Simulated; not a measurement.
# Alpha-Ga2Se3 ferroelectric layer monolayer in a perpendicular field, part 2 of 3

What dipole does a perpendicular field induce in the alpha-Ga2Se3 ferroelectric layer monolayer, and does the gap follow? A positive field points along +c.

Plane-wave DFT, PBE-D3(BJ), built-in PAW.

So far. Step 2 (Relaxing the slab): The lattice constant a goes from 3.840 to 3.791 Å.

### 3. Single point, field 0

A sawtooth potential applies the field, turning back in the middle of the vacuum. With the dipole correction the typed value is the field outside the slab. The induced dipole is small, so the SCF threshold is tight.

The cell differs from the one that the last finished run ended in (c 36.940 → 24.341 Å).

input.yaml

```yaml
crystal:
  lattice:
    - [3.7913536589, 0.0, 0.0]
    - [-1.8956768295, 3.2834085834, 0.0]
    - [0.0, 0.0, 24.3412995187]
  atoms:
    - { symbol: Se, position: [0.0, 0.0, 0.3697419685] }
    - { symbol: Ga, position: [0.3333333333, 0.6666666667, 0.4171504253] }
    - { symbol: Se, position: [0.3333333333, 0.6666666667, 0.513360178] }
    - { symbol: Ga, position: [0.6666666667, 0.3333333333, 0.578746008] }
    - { symbol: Se, position: [0.0, 0.0, 0.6302580315] }
kpoints:
  mp_grid: { grid: [12, 12, 1] }
  band_path:
    path: [[0, 0, 0], [0.5, 0, 0], [0.33333333, 0.33333333, 0], [0, 0, 0]]
    npoints: 16
hamiltonian:
  xc: pbe
  dispersion: d3bj
scf:
  occupations: { method: fermi_dirac, width: 0.02585 }
  convergence: { dr2_threshold: 1.0e-10 }
efield:
  axis: 3
  dipole_correction: true
  ramp_position: 0.97
  ramp_width: 0.06
  amplitude: 0
output:
  dos: { projected: true, e_range: [-6, 5] }
  bader: true
  write_potential: true
  write_density: true
  volumetric_format: npy
  elf: true
```

Started as:

```sh
dft run input.yaml --threads 4 --pin off --max-ram 6144MiB --backend cpu --events-out ev --progress --plain --runs-dir out
```

Numbers of over 12 decimals in the logs are rounded to 6 here.

Log:

```text
[...]
Crystal: 5 atoms, lattice volume = 303.014 Å³
Basis set: ecut = 420 eV, 5913 PW (Γ)
Bands: 45, of which v1, the nominal top of the filled ones, is band 37 counted from 1 (36 counted from 0)
Symmetry: 6 space group operations
[...]
k-points: 19 of 144 (time reversal used)
[...]
SCF iter   1: F=—  HF=-23977.106022 eV  |F-HF|=—  |Δ(HF+E_count)|=         —  Δρ=1.60e-3  dr2=9.30e-2  ethr=1.77e-3  p=-0.042 e·Å  D=-2.53e-2 V/Å  ΔV_dip=0.62 eV  dr2_dipole=3.99e-2  V_vac-E_F(+/−)=5.26/4.64 eV  ⟨swp⟩=7.9  Hψ=3575  notcnv=0  defer=1
efield: sawtooth ramp at fractional position 0.9700 (set: `efield.ramp_position`, or a place that a band, a saddle search or an elastic batch's reference lends), width 0.0600; the density the first Hamiltonian is built on has a dipole p = -0.042 e·Å; the dipole correction subtracts the counter field D = -2.53e-2 V/Å, which shifts the + side's vacuum level by +0.62 eV against the − side's; the planar-averaged density in the ramp window peaks in size at 1.2e-5 e/Å³
[...]
SCF iter   2: F=—  HF=-23977.134400 eV  |F-HF|=—  |Δ(HF+E_count)|=   2.84e-2  Δρ=2.94e-3  dr2=3.67e-1  ethr=1.26e-4  p=-0.138 e·Å  D=-8.27e-2 V/Å  ΔV_dip=2.01 eV  dr2_dipole=1.57e-1  V_vac-E_F(+/−)=5.87/3.86 eV  ⟨swp⟩=3.4  Hψ=1321  notcnv=0  defer=55
[...]
SCF iter  13: F=-23977.091851 eV  HF=-23977.091851 eV  |F-HF|=6.91e-11  |Δ(HF+E_count)|=  3.27e-11  Δρ=4.32e-8  dr2=1.45e-11  ethr=1.00e-12  p=-0.079 e·Å  D=-4.72e-2 V/Å  ΔV_dip=1.15 eV  dr2_dipole=4.51e-12  V_vac-E_F(+/−)=5.45/4.30 eV  ⟨swp⟩=1.0  Hψ=1729  notcnv=0
SCF 1 converged in 13 iterations: F = -23977.091851 eV  dr2 = 1.45e-11
[...]
NSCF: frozen V_eff on 49 k-points
efield: sawtooth ramp at fractional position 0.9700 (kept from the solve that this one continues, or follows in the run), width 0.0600; the density the first Hamiltonian is built on has a dipole p = -0.079 e·Å; the dipole correction subtracts the counter field D = -4.72e-2 V/Å, which shifts the + side's vacuum level by +1.15 eV against the − side's; the planar-averaged density in the ramp window peaks in size at 1.1e-5 e/Å³
WARN: The output density's exchange-correlation potential varies sharply where the density is thin. Do not read a vacuum level from v_tot or v_xc, or from such a field of the output density. On a cell that repeats whose density bears no net charge and no dipole along the vacuum's axis use v_es (v_loc + v_h of the components); under efield.dipole_correction with no amplitude use v_es + v_field, which holds any externa [...]
SCF converged after 13 iterations
Free energy (F): -23977.091851 eV
[...]
Internal energy: -23977.091851 eV  (E = F + TS)
E sigma→0 (E₀):  -23977.091851 eV
Fermi energy:    0.164837 eV
Dipole field:    D = -0.047214 V/Å  (p = -0.079063 e·Å, saw-weighted, corrected)
Work function:   Φ+ = 5.4538 eV   Φ− = 4.3046 eV
Levels:          The Fermi level and band energies are counted from a zero that moves with the ramp; work functions are not
[...]
--- Band table (eV; the first three rows and the last of 19) ---
  k-point 0: bands = [... 33 lower, -0.7223, -0.7223, -0.5849, -0.5849, 0.6599, 1.6684, 3.3388, 4.0283, ... 4 higher]
  k-point 1: bands = [... 33 lower, -1.3550, -1.0283, -0.8024, -0.4271, 1.1097, 2.0751, 3.6159, 3.8040, ... 4 higher]
  k-point 2: bands = [... 33 lower, -1.7257, -1.4596, -1.2998, -0.3816, 1.6059, 2.3526, 3.3408, 4.1919, ... 4 higher]
  k-point 18: bands = [... 33 lower, -3.2298, -2.8579, -2.4298, -0.9244, 1.5721, 2.1224, 3.7490, 4.6294, ... 4 higher]
--- Bader charges: 5 sites ---
  site symbol  charge [e]  shift [e]
     0     Se     -0.6596     0.0006
     1     Ga      0.9498     0.0013
     2     Se     -0.7091     0.0003
     3     Ga      1.0279     0.0003
     4     Se     -0.6090     0.0001
  estimated error of the sums over rays = 3.6e-4 e
```

Wall time 54 s (4 threads of Arm Neoverse N1, shared host); peak memory 0.86 GiB; 3.3 min of CPU time.

Numbers from this step:

```
gap on the k-mesh                  : 1.041 eV
dipole along the normal            : -0.07906 e·Å
gap along the path                 : 1.039 eV
smallest direct gap along the path : 1.245 eV
step between the vacuum levels     : 1.149 eV
ionisation energy, upper face      : 5.998 eV
electron affinity, upper face      : 4.959 eV
ionisation energy, lower face      : 4.849 eV
gap, the smaller of path and mesh  : 1.039 eV
```

Running mean over a fixed 2.6 Å (it still follows the layers) of the planar mean; the ramp of the sawtooth is left out. Table of electron's electrostatic potential energy less the Fermi level by z:

| z (Å) | electron's electrostatic potential energy less the Fermi level (eV) |
| --- | --- |
| 3 | 4.30 |
| 4 | 4.30 |
| 5 | 4.30 |
| 6 | 4.27 |
| 7 | 3.60 |
| 8 | 0.508 |
| 9 | -3.57 |
| 10 | -4.20 |
| 11 | -2.07 |
| 12 | -1.08 |
| 13 | -2.82 |
| 14 | -3.98 |
| 15 | -3.25 |
| 16 | 0.388 |
| 17 | 3.91 |
| 18 | 5.36 |
| 19 | 5.45 |
| 20 | 5.45 |
| 21 | 5.45 |

The density of states has structure finer than the step of the table below, so its rows give means over 0.2 eV, whole bins alone (the curve runs from -6 to 2.49 eV). Peaks (eV: height): -4.70: 7.63, -4.07: 6.55, -3.30: 6.00, -3.02: 12.3, -1.64: 8.95, -1.12: 6.78, 1.44: 7.07.

Table of density of states by energy, zero at the Fermi level of the run, which the smearing sets inside the gap; means over each step:

energy (eV), density of states (states/eV a cell) and a bar:
```
     -5.8        0.6 ###
     -5.6        0.5 ###
     -5.4        0.5 ###
     -5.2        0.5 ###
     -5.0        1.0 ######
     -4.8        3.0 #################
     -4.6        5.3 ##############################
     -4.4        2.5 ##############
     -4.2        3.0 #################
     -4.0        3.7 #####################
     -3.8        2.3 #############
     -3.6        2.1 ############
     -3.4        3.4 ###################
     -3.2        3.8 ######################
     -3.0        5.1 #############################
     -2.8        4.2 ########################
     -2.6        3.6 ####################
     -2.4        3.2 ##################
     -2.2        2.8 ################
     -2.0        2.6 ##############
     -1.8        2.9 ################
     -1.6        4.4 #########################
     -1.4        1.5 ########
     -1.2        4.1 #######################
     -1.0        3.4 ###################
     -0.8        2.5 ##############
     -0.6        1.2 #######
     -0.4        0.0 
     -0.2        0.0 
      0.0        0.0 
      0.2        0.0 
      0.4        0.0 
      0.6        0.2 #
      0.8        1.1 ######
      1.0        1.4 ########
      1.2        2.2 ############
      1.4        4.4 #########################
      1.6        3.4 ###################
      1.8        1.9 ###########
      2.0        2.6 ###############
      2.2        2.4 #############
```

Projected DOS per atom over height of the atomic layer and energy from the Fermi level. Layers: Se Ga Se Ga Se from below.

Ten even steps from '0' (0.00 states/eV) to '9' (2.11 states/eV), each cell a mean:
```
12111
23111
34233
12011
00000
00000
00000
00000
00704
00607
10419
10315
40414
61423
81323
62111
41312
52211
43633
10000
00000
00000
```
Columns: height of the atomic layer (Å) from 9 to 15.3 (not evenly spaced); rows upwards: energy from the Fermi level (eV) from -5.96 to 2.41.

Electronic bands along the path, in eV, zero at the Fermi level of the run, which the smearing sets inside the gap:

```
  point  band 34  band 35  band 36  band 37  band 38  band 39  band 40  band 41
      Γ    -0.89    -0.89    -0.75    -0.75     0.49     1.50     3.17     3.86
halfway    -2.30    -2.04    -1.62    -0.62     1.29     1.94     2.96     4.21
      M    -2.89    -2.66    -1.62    -0.85     0.63     1.02     2.28     3.99
halfway    -3.12    -2.97    -2.03    -1.13     1.31     1.70     3.12     4.13
      K    -3.39    -3.02    -2.59    -1.09     1.41     1.96     3.58     4.46
halfway    -3.08    -1.85    -1.51    -1.22     1.71     2.41     3.36     3.74
      Γ    -0.89    -0.89    -0.75    -0.75     0.49     1.50     3.17     3.86
```

ELF in the ca plane at fractional y = 0.667, with atoms of Ga and Se within 0.2 Å of it. It is the smooth field of the valence electrons, not physical close to the nuclei.

Ten even steps from '0' (0.00) to '9' (0.81), each cell a mean:
```
00000000000000013578887631012333223578887642
00000000000000024688887631000011223589988742
00000000000000013577887531113454323578887531
00000000000000001245665432347899632356654310
00000000000000000012333223478999852122221000
00000000000000000001222002488657962000000000
00000000000000000000221011488425862000000000
00000000000000000001222102488768962000000000
00000000000000000123443223478999852123322100
00000000000000001356676432246898632456665420
```
Columns run along c (16.0 Å, from fractional 0.06 to 0.72 of the cell), rows up along a (3.8 Å). Atoms in or near the plane, at fractional coordinates: Ga at (0.42, 0.33), Se at (0.51, 0.33).

Valence density in the ca plane at fractional y = 0.667, with atoms of Ga and Se within 0.2 Å of it. It is the smooth field of the valence electrons, not physical close to the nuclei.

Values in e/Å³, 6 rows by 16 columns, each cell a mean:
```
 0  0  0  0  0  0  0  0  0  0  0  0  0  0  0  0
 0  0  0  0  0  0  0  0  0  0  0  0  0  0  0  0
 0  0  0  0  0  0  0  0  1  0  1  1  0  0  0  0
 0  0  0  0  0  0  0  0 13  3  6 10  0  0  0  0
 0  0  0  0  0  0  0  0  7  2  4  6  0  0  0  0
 0  0  0  0  0  0  0  0  0  0  0  0  0  0  0  0
```
Columns run along c (16.0 Å, from fractional 0.06 to 0.72 of the cell), rows up along a (3.8 Å). Atoms in or near the plane, at fractional coordinates: Ga at (0.42, 0.33), Se at (0.51, 0.33).

Electrostatic potential energy in the ca plane at fractional y = 0.667, with atoms of Ga and Se within 0.2 Å of it. With pseudopotentials it is smooth inside the atoms' cores, unlike the true potential.

Ten even steps from '0' (-22 eV) to '9' (5 eV), each cell a mean:
```
99999999999999999987667888999999877777789999
99999999999999999987667889999999876666678999
99999999999999999998777888999998877777789999
99999999999999999998877667888766788888899999
99999999999999999999863102674111578899999999
99999999999999999999840000351242168999999999
99999999999999999998740000241454068999999999
99999999999999999999850000451232168999999999
99999999999999999998874113675212588889999999
99999999999999999998877667888777888888889999
```
Columns run along c (16.0 Å, from fractional 0.06 to 0.72 of the cell; values clipped at the 3rd and 97th percentile), rows up along a (3.8 Å). Atoms in or near the plane, at fractional coordinates: Ga at (0.42, 0.33), Se at (0.51, 0.33).

The gap is 1.04 eV, with the valence edge 6.00 eV and the conduction edge 4.96 eV under the upper vacuum level.

### 4. Single point, field 0.05 V/Å

Changes to input.yaml since step 3:

```diff
@@ -27,6 +27,4 @@
   ramp_width: 0.06
-  amplitude: 0
+  amplitude: 0.05
 output:
-  dos: { projected: true, e_range: [-6, 5] }
-  bader: true
   write_potential: true
@@ -34,2 +32 @@
   volumetric_format: npy
-  elf: true
```

Log:

```text
[...]
Crystal: 5 atoms, lattice volume = 303.014 Å³
Basis set: ecut = 420 eV, 5913 PW (Γ)
Bands: 45, of which v1, the nominal top of the filled ones, is band 37 counted from 1 (36 counted from 0)
Symmetry: 6 space group operations
[...]
k-points: 19 of 144 (time reversal used)
[...]
k-point 0: bands = [... 33 lower, -0.7151, -0.7151, -0.5804, -0.5804, 0.6521, 1.6752, 3.3405, 3.9150, ... 4 higher]
  k-point 1: bands = [... 33 lower, -1.3463, -1.0220, -0.7972, -0.4218, 1.1019, 2.0808, 3.5943, 3.7995, ... 4 higher]
  k-point 2: bands = [... 33 lower, -1.7242, -1.4535, -1.2917, -0.3763, 1.6002, 2.3541, 3.3295, 4.1813, ... 4 higher]
  k-point 18: bands = [... 33 lower, -3.2248, -2.8661, -2.4251, -0.9161, 1.5738, 2.1165, 3.7444, 4.6252, ... 4 higher]
[key lines of the parts left out:]
SCF converged after 15 iterations
Free energy (F): -23977.088605 eV
Fermi energy:    0.163699 eV
Dipole field:    D = -0.030323 V/Å  (p = -0.050778 e·Å, saw-weighted, corrected)
```

It took 42 s on 4 threads; peak memory 0.77 GiB.

The dipole is -0.0508 e·Å, 0.0283 e·Å from its value without field, and the gap 1.026 eV.

### 5. Atoms held, field -0.05 V/Å

Changes to input.yaml since step 4:

```diff
@@ -27,3 +27,3 @@
   ramp_width: 0.06
-  amplitude: 0.05
+  amplitude: -0.05
 output:
```

Log:

```text
[...]
Crystal: 5 atoms, lattice volume = 303.014 Å³
Basis set: ecut = 420 eV, 5913 PW (Γ)
Bands: 45, of which v1, the nominal top of the filled ones, is band 37 counted from 1 (36 counted from 0)
Symmetry: 6 space group operations
[...]
k-points: 19 of 144 (time reversal used)
[...]
k-point 0: bands = [... 33 lower, -0.7301, -0.7301, -0.5893, -0.5893, 0.6672, 1.6615, 3.3357, 4.1037, ... 4 higher]
  k-point 1: bands = [... 33 lower, -1.3639, -1.0349, -0.8078, -0.4326, 1.1171, 2.0694, 3.6303, 3.8078, ... 4 higher]
  k-point 2: bands = [... 33 lower, -1.7272, -1.4660, -1.3082, -0.3871, 1.6111, 2.3508, 3.3506, 4.1941, ... 4 higher]
  k-point 18: bands = [... 33 lower, -3.2350, -2.8497, -2.4348, -0.9329, 1.5702, 2.1280, 3.7534, 4.6333, ... 4 higher]
[key lines of the parts left out:]
SCF converged after 15 iterations
Free energy (F): -23977.096511 eV
Fermi energy:    0.165633 eV
Dipole field:    D = -0.064104 V/Å  (p = -0.107346 e·Å, saw-weighted, corrected)
```

Run time: 42 s. Hardware: 4 threads; peak memory 0.76 GiB; 2.3 min of CPU time.

The dipole is -0.107 e·Å, -0.0283 e·Å from its value without field, and the gap 1.052 eV.

### 6. Single point, field 0.1 V/Å

Changes to input.yaml since step 5:

```diff
@@ -27,3 +27,3 @@
   ramp_width: 0.06
-  amplitude: -0.05
+  amplitude: 0.1
 output:
```

Log:

```text
[...]
Crystal: 5 atoms, lattice volume = 303.014 Å³
Basis set: ecut = 420 eV, 5913 PW (Γ)
Bands: 45, of which v1, the nominal top of the filled ones, is band 37 counted from 1 (36 counted from 0)
Symmetry: 6 space group operations
[...]
k-points: 19 of 144 (time reversal used)
[...]
k-point 0: bands = [... 33 lower, -0.7083, -0.7083, -0.5760, -0.5760, 0.6440, 1.6818, 3.3397, 3.7912, ... 4 higher]
  k-point 1: bands = [... 33 lower, -1.3380, -1.0160, -0.7922, -0.4166, 1.0936, 2.0862, 3.5616, 3.7932, ... 4 higher]
  k-point 2: bands = [... 33 lower, -1.7230, -1.4476, -1.2838, -0.3712, 1.5940, 2.3554, 3.3164, 4.1456, ... 4 higher]
  k-point 18: bands = [... 33 lower, -3.2200, -2.8745, -2.4206, -0.9080, 1.5751, 2.1104, 3.7395, 4.6206, ... 4 higher]
[key lines of the parts left out:]
SCF converged after 15 iterations
Free energy (F): -23977.086773 eV
Fermi energy:    0.162227 eV
Dipole field:    D = -0.013429 V/Å  (p = -0.022488 e·Å, saw-weighted, corrected)
```

It took 43 s on 4 threads; peak memory 0.77 GiB.

The dipole is -0.0225 e·Å, 0.0566 e·Å from its value without field, and the gap 1.013 eV.

### 7. Atoms held, field 0.2 V/Å

Changes to input.yaml since step 6:

```diff
@@ -27,3 +27,3 @@
   ramp_width: 0.06
-  amplitude: 0.1
+  amplitude: 0.2
 output:
```

Log:

```text
[...]
Crystal: 5 atoms, lattice volume = 303.014 Å³
Basis set: ecut = 420 eV, 5913 PW (Γ)
Bands: 45, of which v1, the nominal top of the filled ones, is band 37 counted from 1 (36 counted from 0)
Symmetry: 6 space group operations
[...]
k-points: 19 of 144 (time reversal used)
[...]
k-point 0: bands = [... 33 lower, -0.6961, -0.6961, -0.5673, -0.5673, 0.6265, 1.6944, 3.3114, 3.5261, ... 4 higher]
  k-point 1: bands = [... 33 lower, -1.3222, -1.0049, -0.7828, -0.4069, 1.0758, 2.0966, 3.4301, 3.7600, ... 4 higher]
  k-point 2: bands = [... 33 lower, -1.7209, -1.4367, -1.2687, -0.3617, 1.5804, 2.3571, 3.2808, 3.9229, ... 4 higher]
  k-point 18: bands = [... 33 lower, -3.2111, -2.8916, -2.4121, -0.8925, 1.5770, 2.0976, 3.7292, 4.6103, ... 4 higher]
[key lines of the parts left out:]
SCF converged after 15 iterations
Free energy (F): -23977.087356 eV
Fermi energy:    0.158317 eV
Dipole field:    D = 0.020391 V/Å  (p = 0.034147 e·Å, saw-weighted, corrected)
```

Wall time 42 s (4 threads); peak memory 0.77 GiB.

The dipole is 0.0341 e·Å, 0.113 e·Å from its value without field, and the gap 0.986 eV.

### 8. Atoms held, field 0.3 V/Å

Changes to input.yaml since step 7:

```diff
@@ -27,4 +27,6 @@
   ramp_width: 0.06
-  amplitude: 0.2
+  amplitude: 0.3
 output:
+  dos: { projected: true, e_range: [-6, 5] }
+  bader: true
   write_potential: true
@@ -32 +34,2 @@
   volumetric_format: npy
+  elf: true
```

Log:

```text
[...]
Crystal: 5 atoms, lattice volume = 303.014 Å³
Basis set: ecut = 420 eV, 5913 PW (Γ)
Bands: 45, of which v1, the nominal top of the filled ones, is band 37 counted from 1 (36 counted from 0)
Symmetry: 6 space group operations
[...]
k-points: 19 of 144 (time reversal used)
[...]
k-point 18: bands = [... 33 lower, -3.2031, -2.9092, -2.4046, -0.8778, 1.5777, 2.0838, 3.7178, 4.5984, ... 4 higher]
--- Bader charges: 5 sites ---
  site symbol  charge [e]  shift [e]
     0     Se     -0.6773     0.0006
     1     Ga      0.9482     0.0013
     2     Se     -0.7060     0.0003
     3     Ga      1.0248     0.0003
     4     Se     -0.5897     0.0001
  estimated error of the sums over rays = 4.2e-4 e
[key lines of the parts left out:]
SCF converged after 14 iterations
Free energy (F): -23977.093604 eV
Fermi energy:    0.153119 eV
Dipole field:    D = 0.054242 V/Å  (p = 0.090831 e·Å, saw-weighted, corrected)
```

Elapsed: 62 s, on 4 threads; peak memory 0.85 GiB; 3.4 min of CPU time.

The dipole is 0.0908 e·Å, 0.170 e·Å from its value without field, and the gap 0.958 eV.

### 9. Response, atoms held

This step: plane-wave DFT, PBE-D3(BJ), built-in PAW; response to a field along the normal, atoms held.

The dipoles give the slope, and the difference of two potentials shows where the field is screened.

This step gave:

```
equivalent conductor thickness p/(ε₀AE) : 8.223 Å
distance between the outer atoms        : 6.341 Å
```

Dipole of the cell against applied field:

| applied field (V/Å) | dipole of the cell (e·Å) |
| --- | --- |
| -0.050 | -0.107 |
| 0.000 | -0.0791 |
| 0.050 | -0.0508 |
| 0.100 | -0.0225 |
| 0.200 | 0.0341 |
| 0.300 | 0.0908 |

Local field over the applied field, running mean. From the potentials at -0.05 and 0.05 V/Å; running mean over 2.5 Å. Table of local field over applied field by z:

```csv
z (Å),local field over applied field
5,0.996
6,0.964
7,0.797
8,0.460
9,0.155
10,0.0912
11,0.0993
12,0.0532
13,0.0511
14,0.0544
15,0.102
16,0.340
17,0.692
18,0.932
19,0.991
20,0.999
```

The induced electron density oscillates, so the rows of the table below give means over windows of 1 Å about each position, cut where the curve ends. Its maxima inside the range that stand out by 2 % of the span (Å: e/Å³ per V/Å): 8.0: 0.00352, 11.1: 0.00102, 12.3: 8.9e-4, 14.2: 0.00105. Its minima: 10.3: -0.00152, 11.8: 1.0e-4, 13.3: -0.00163, 16.4: -0.00358.

Electrons, planar mean, per unit field. Induced electron density against z; means over each step:

| z (Å) | induced electron density (e/Å³ per V/Å) |
| --- | --- |
| 5 | 2.3e-5 |
| 6 | 2.0e-4 |
| 7 | 0.00130 |
| 8 | 0.00299 |
| 9 | 9.4e-4 |
| 10 | -8.8e-4 |
| 11 | 5.4e-4 |
| 12 | 4.7e-4 |
| 13 | -7.2e-4 |
| 14 | 5.3e-4 |
| 15 | -4.0e-4 |
| 16 | -0.00247 |
| 17 | -0.00209 |
| 18 | -3.9e-4 |
| 19 | -4.7e-5 |
| 20 | -5.3e-6 |

The smaller of the gaps on the path and on the k-mesh, counted as 0 under 0.03 eV. Gap against applied field:

```
applied field (V/Å)  gap (eV)
             -0.050      1.05
              0.000      1.04
              0.050      1.03
              0.100      1.01
              0.200     0.986
              0.300     0.958
```

By hand: between -0.05 and 0.05 V/Å the dipole changes by 0.05657 e·Å, a slope of 0.5657 e·Å²/V. A perfect conductor of thickness t has p = ε₀AEt, so t = 180.95 × 0.5657 / 12.449 = 8.22 Å (e/ε₀ = 180.95 V·Å, A in Å²).

The induced dipole is that of a conductor 8.22 Å thick.

(Part 2 of 3 ends here.)

[Logs are printed without paths, hosts, clocks, repeated set-up lines and the standing remarks that a program may print on its own settings, such as how far it seeks lower states.]

[Hosts, paths, dates, database ids (printed as entryN), source tags and the programs' standing remarks are cut or masked in the printed files.]

[Maps of the electrostatic potential energy from the program leave out the sawtooth potential of an applied field or a dipole correction, so their vacuum need not be flat; planar profiles and work functions include it.]

[The density of states shown here was stored with 400 of the rows of the run's finer table, so its peaks can read low, often by over a quarter, or be missed, and its means over a window can be off by a tenth or more.]
